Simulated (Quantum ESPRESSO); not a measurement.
## Magnetic state of KNi2S2 from several starts

Aim: find out which collinear order of KNi2S2 costs least.

Main program and level: Quantum ESPRESSO 7.5; LDA; plane waves with GBRV 1.5 LDA potentials, no spin-orbit coupling.

### Step 1. Set-up

Symmetry: I4/mmm, No. 139, tetragonal system. Conventional cell: a = 3.791 Å, b = 3.791 Å, c = 12.829 Å, α = 90.00°, β = 90.00°, γ = 90.00°. K has 8 S at 3.23 Å nearest. Nearest to Ni lie 4 S at 2.36 Å. Nearest to S lie 4 Ni at 2.36 Å and 4 K at 3.23 Å. Farther neighbours and most contacts between anions are not listed.

The cell comes from the Crystallography Open Database.

### Step 2. Start 1: ferro ++

The signs are those of the starting moments on the seeded atoms, the atoms that are given a moment.

Input file pw.in:

```
&CONTROL
  calculation = 'scf'
  prefix = 'pwscf'
  outdir = './tmp'
  pseudo_dir = './pseudo'
  disk_io = 'nowf'
/
&SYSTEM
  ibrav = 0
  nat = 5
  ntyp = 3
  ecutwfc = 40
  ecutrho = 280
  nbnd = 40
  occupations = 'smearing'
  smearing = 'fd'
  degauss = 0.00367493
  nspin = 2
  starting_magnetization(1) = 0
  starting_magnetization(2) = 0.1111
  starting_magnetization(3) = 0
/
&ELECTRONS
  conv_thr = 1d-08
  electron_maxstep = 150
  mixing_beta = 0.3
/
ATOMIC_SPECIES
K      39.0983 k_lda_v1.4.uspp.F.UPF
Ni     58.6934 ni_lda_v1.4.uspp.F.UPF
S      32.0600 s_lda_v1.4.uspp.F.UPF
CELL_PARAMETERS angstrom
  -1.8955000000    1.8955000000    6.4145000000
   1.8955000000   -1.8955000000    6.4145000000
   1.8955000000    1.8955000000   -6.4145000000
ATOMIC_POSITIONS crystal
K       0.0000000000    0.0000000000    0.0000000000
Ni      0.7500000000    0.2500000000    0.5000000000
Ni      0.2500000000    0.7500000000    0.5000000000
S       0.3600000000    0.3600000000    0.0000000000
S       0.6400000000    0.6400000000    0.0000000000
K_POINTS automatic
8 8 8 0 0 0
```

Command:

```sh
> OMP_NUM_THREADS=1 mpirun -n 4 pw.x -nk 4 -in pw.in > pw.out
```

Log:

```text
Program PWSCF v.7.5 starts

     Message from routine setup:
     using ibrav=0 with symmetry is DISCOURAGED, use correct ibrav instead

     K-points division:     npool     =       4
     Subspace diagonalization in iterative solution of the eigenvalue problem:

     G-vector sticks info
     --------------------
     sticks:   dense  smooth     PW     G-vecs:    dense   smooth      PW
     Sum        2715    1565    561                49161    21333    4557

     Using Slab Decomposition

     bravais-lattice index     =            0
     lattice parameter (alat)  =      13.1376  a.u.
     unit-cell volume          =     622.1097 (a.u.)^3
     number of atoms/cell      =            5
     number of atomic types    =            3
     number of electrons       =        57.00
     number of Kohn-Sham states=           40
     kinetic-energy cutoff     =      40.0000  Ry
     charge density cutoff     =     280.0000  Ry
     scf convergence threshold =      1.0E-08
     mixing beta               =       0.3000
     number of iterations used =            8  plain     mixing
     Exchange-correlation=  SLA  PZ   NOGX NOGC
                           (   1   1   0   0   0   0   0)

     celldm(1)=  13.137559  celldm(2)=   0.000000  celldm(3)=   0.000000
     celldm(4)=   0.000000  celldm(5)=   0.000000  celldm(6)=   0.000000

     crystal axes: (cart. coord. in units of alat)
               a(1) = (  -0.272652   0.272652   0.922671 )
               a(2) = (   0.272652  -0.272652   0.922671 )
               a(3) = (   0.272652   0.272652  -0.922671 )

     reciprocal axes: (cart. coord. in units 2 pi/alat)
               b(1) = ( -0.000000  1.833842  0.541905 )
               b(2) = (  1.833842 -0.000000  0.541905 )
               b(3) = (  1.833842  1.833842  0.000000 )

     PseudoPot. # 1 for K  read from file:
     k_lda_v1.4.uspp.F.UPF
     Pseudo is Ultrasoft + core correction, Zval =  9.0
     Generated by new atomic code, or converted to UPF format
     Using radial grid of  841 points,  6 beta functions with:
                l(1) =   0
                l(2) =   0
                l(3) =   1
                l(4) =   1
                l(5) =   2
                l(6) =   2
     Q(r) pseudized with  6 coefficients,  rinner =    1.500   1.500   1.500
                                                       1.500   1.500

     PseudoPot. # 2 for Ni read from file:
     ni_lda_v1.4.uspp.F.UPF
     Pseudo is Ultrasoft + core correction, Zval = 18.0
     Generated by new atomic code, or converted to UPF format
     Using radial grid of  865 points,  6 beta functions with:
                l(1) =   0
                l(2) =   0
                l(3) =   1
                l(4) =   1
                l(5) =   2
                l(6) =   2
     Q(r) pseudized with 10 coefficients,  rinner =    0.980   0.980   0.980
                                                       0.980   0.980

     PseudoPot. # 3 for S  read from file:
     s_lda_v1.4.uspp.F.UPF
     Pseudo is Ultrasoft + core correction, Zval =  6.0
     Generated by new atomic code, or converted to UPF format
     Using radial grid of  907 points,  6 beta functions with:
                l(1) =   0
                l(2) =   0
                l(3) =   1
                l(4) =   1
                l(5) =   2
                l(6) =   2
     Q(r) pseudized with  8 coefficients,  rinner =    1.300   1.300   1.300
                                                       1.300   1.300

     atomic species   valence    mass     pseudopotential
     K                 9.00    39.09830     K ( 1.00)
     Ni               18.00    58.69340     Ni( 1.00)
     S                 6.00    32.06000     S ( 1.00)

     Starting magnetic structure
     atomic species   magnetization
     K               0.000
     Ni              0.111
     S               0.000

     16 Sym. Ops., with inversion, found

   Cartesian axes

     site n.     atom                  positions (alat units)
         1        K      tau(   1) = (   0.0000000   0.0000000   0.0000000  )
         2        Ni     tau(   2) = (   0.0000000   0.2726516   0.4613356  )
         3        Ni     tau(   3) = (   0.2726516   0.0000000   0.4613356  )
         4        S      tau(   4) = (   0.0000000  -0.0000000   0.6643233  )
         5        S      tau(   5) = (   0.0000000   0.0000000   1.1810192  )

     number of k points=    59  Fermi-Dirac smearing, width (Ry)=  0.0037
                       cart. coord. in units 2pi/alat
        k(    1) = (   0.0000000   0.0000000   0.0000000), wk =   0.0019531
        k(    2) = (   0.2292303   0.2292303   0.0000000), wk =   0.0078125
        k(    3) = (   0.4584606   0.4584606   0.0000000), wk =   0.0078125
        k(    4) = (   0.6876909   0.6876909   0.0000000), wk =   0.0078125
        k(    5) = (  -0.9169212  -0.9169212   0.0000000), wk =   0.0039062
        [... 54 further k-points ...]

     Dense  grid:    49161 G-vectors     FFT dimensions: (  72,  72,  72)

     Smooth grid:    21333 G-vectors     FFT dimensions: (  54,  54,  54)

     Check: negative core charge=   -0.000007
     Generating pointlists ...
     new r_m :   0.1915 (alat units)  2.5153 (a.u.) for type    1
     new r_m :   0.1402 (alat units)  1.8421 (a.u.) for type    2
     new r_m :   0.1402 (alat units)  1.8421 (a.u.) for type    3

     Initial potential from superposition of free atoms

     starting charge      52.4971, renormalised to      57.0000
     Starting wfcs are   42 randomized atomic wfcs

     Self-consistent Calculation

     iteration #  1     ecut=    40.00 Ry     beta= 0.30
     Davidson diagonalization with overlap
     ethr =  1.00E-02,  avg # of iterations =  7.9

     total energy              =    -759.37052577 Ry
     estimated scf accuracy    <      94.31255095 Ry

     total magnetization       =     0.36 Bohr mag/cell
     absolute magnetization    =     0.61 Bohr mag/cell

     iteration #  2     ecut=    40.00 Ry     beta= 0.30
     Davidson diagonalization with overlap
     ethr =  1.00E-02,  avg # of iterations =  5.1

     total energy              =    -786.13157841 Ry
     estimated scf accuracy    <      76.42632415 Ry

     total magnetization       =     0.13 Bohr mag/cell
     absolute magnetization    =     0.20 Bohr mag/cell

     iteration #  3     ecut=    40.00 Ry     beta= 0.30
     Davidson diagonalization with overlap
     ethr =  1.00E-02,  avg # of iterations =  3.3

     total energy              =    -790.94828517 Ry
     estimated scf accuracy    <      10.76392672 Ry

     total magnetization       =     0.18 Bohr mag/cell
     absolute magnetization    =     0.28 Bohr mag/cell

     [... further iterations left out ...]

     iteration # 16     ecut=    40.00 Ry     beta= 0.30
     Davidson diagonalization with overlap
     ethr =  2.09E-09,  avg # of iterations =  5.3

     total energy              =    -791.74790040 Ry
     estimated scf accuracy    <       0.00000013 Ry

     total magnetization       =     2.34 Bohr mag/cell
     absolute magnetization    =     2.39 Bohr mag/cell

     iteration # 17     ecut=    40.00 Ry     beta= 0.30
     Davidson diagonalization with overlap
     ethr =  2.22E-10,  avg # of iterations =  3.6

     total energy              =    -791.74790048 Ry
     estimated scf accuracy    <       0.00000002 Ry

     total magnetization       =     2.34 Bohr mag/cell
     absolute magnetization    =     2.39 Bohr mag/cell

     iteration # 18     ecut=    40.00 Ry     beta= 0.30
     Davidson diagonalization with overlap
     ethr =  2.85E-11,  avg # of iterations =  3.4

     total energy              =    -791.74790048 Ry
     estimated scf accuracy    <       0.00000001 Ry

     total magnetization       =     2.34 Bohr mag/cell
     absolute magnetization    =     2.39 Bohr mag/cell

     iteration # 19     ecut=    40.00 Ry     beta= 0.30
     Davidson diagonalization with overlap
     ethr =  2.16E-11,  avg # of iterations =  2.1

     Magnetic moment per site  (integrated on atomic sphere of radius R)
     atom   1 (R=0.191)  charge=  7.9619  magn=  0.0143
     atom   2 (R=0.140)  charge= 16.3508  magn=  0.9013
     atom   3 (R=0.140)  charge= 16.3508  magn=  0.9013
     atom   4 (R=0.140)  charge=  3.9429  magn=  0.1779
     atom   5 (R=0.140)  charge=  3.9429  magn=  0.1779

     End of self-consistent calculation

     Number of k-points >= 100: set verbosity='high' to print the bands.

     the Fermi energy is     8.5903 ev

!    total energy              =    -791.74790049 Ry
     estimated scf accuracy    <          8.8E-10 Ry
     smearing contrib. (-TS)   =      -0.00337678 Ry
     internal energy E=F+TS    =    -791.74452370 Ry

     The total energy is F=E-TS. E is the sum of the following terms:
     one-electron contribution =    -743.10263238 Ry
     hartree contribution      =     392.69178785 Ry
     xc contribution           =     -95.84014069 Ry
     ewald contribution        =    -345.49353848 Ry

     total magnetization       =     2.34 Bohr mag/cell
     absolute magnetization    =     2.39 Bohr mag/cell

     convergence has been achieved in  19 iterations

=------------------------------------------------------------------------------=
   JOB DONE.
=------------------------------------------------------------------------------=
```

Run time: 6 min. Hardware: 4 MPI ranks of Arm Neoverse V1, shared host; peak memory 0.74 GiB.

Spin moment in the atom's sphere by atom:

| atom | spin moment in the atom's sphere (μB) |
| --- | --- |
| K1 | 0.014 |
| Ni2 | 0.901 |
| Ni3 | 0.901 |
| S4 | 0.178 |
| S5 | 0.178 |

This step gave:

| Quantity | Value |
| --- | --- |
| smearing term TS | 0.04594 eV |
| magnetization | 2.338 μB |
| absolute magnetization | 2.389 μB |
| final state | ferromagnetic |

Spin density in the ac plane of the conventional cell at fractional y = 0.000, with atoms of K and Ni and S within 0.2 Å of it.

Ten even steps from '_' (0.0 e/Å³) to '@' (2.1 e/Å³), each cell a mean:
```
____________________________
____________________________
____________________________
____________________________
____________________________
__________..**@@==__________
__________..==**::__________
____________________________
____________________________
____________________________
____________________________
____________________________
____________________________
____________________________
____________________________
____________________________
____________________________
__________..##@@==__________
__________..--++::__________
____________________________
____________________________
____________________________
____________________________
____________________________
```
Columns run along a (3.8 Å), rows up along c (12.8 Å), edges of the conventional cell, whose origin can differ from the input's. Atoms in or near the plane, at fractional coordinates: K at (0.00, 0.00), Ni at (0.50, 0.75), Ni at (0.50, 0.25), S at (0.00, 0.36), S at (0.00, 0.64).

Valence density in the ac plane of the conventional cell at fractional y = 0.000, with atoms of K and Ni and S within 0.2 Å of it. It is the smooth field of the valence electrons, not physical close to the nuclei.

Ten steps, logarithmic in the rise over the least value, from '0' (0 e/Å³) to '9' (32 e/Å³), each cell a mean:
```
55420000001345
22100000000112
00000000000000
00000000000000
00001244321000
00013799852100
11112689742111
22221122211222
32321000011222
23211000001223
11100000000011
00000000000000
00000000000000
22110000000112
22221000001232
22321100111232
22222244321222
11113799852111
00012689741000
00001122210000
00000000000000
00000000000000
43210000000133
45420000001355
```
Columns run along a (3.8 Å), rows up along c (12.8 Å), edges of the conventional cell, whose origin can differ from the input's. Atoms in or near the plane, at fractional coordinates: K at (0.00, 0.00), Ni at (0.50, 0.75), Ni at (0.50, 0.25), S at (0.00, 0.36), S at (0.00, 0.64).

(Continued in part 2 of 2.)

[Logs and program files are shortened in this print: banners, set-up blocks, solver, clock and traceback lines can be left out without a mark of their own.]

[Logs are printed without paths, hosts, clocks, repeated set-up lines and the standing remarks that a program may print on its own settings, such as how far it seeks lower states.]

[Hosts, paths, dates, database ids (printed as entryN), source tags and the programs' standing remarks are cut or masked in the printed files.]

[Where a cell is said to come from a database of computed structures, the database is the Materials Project.]
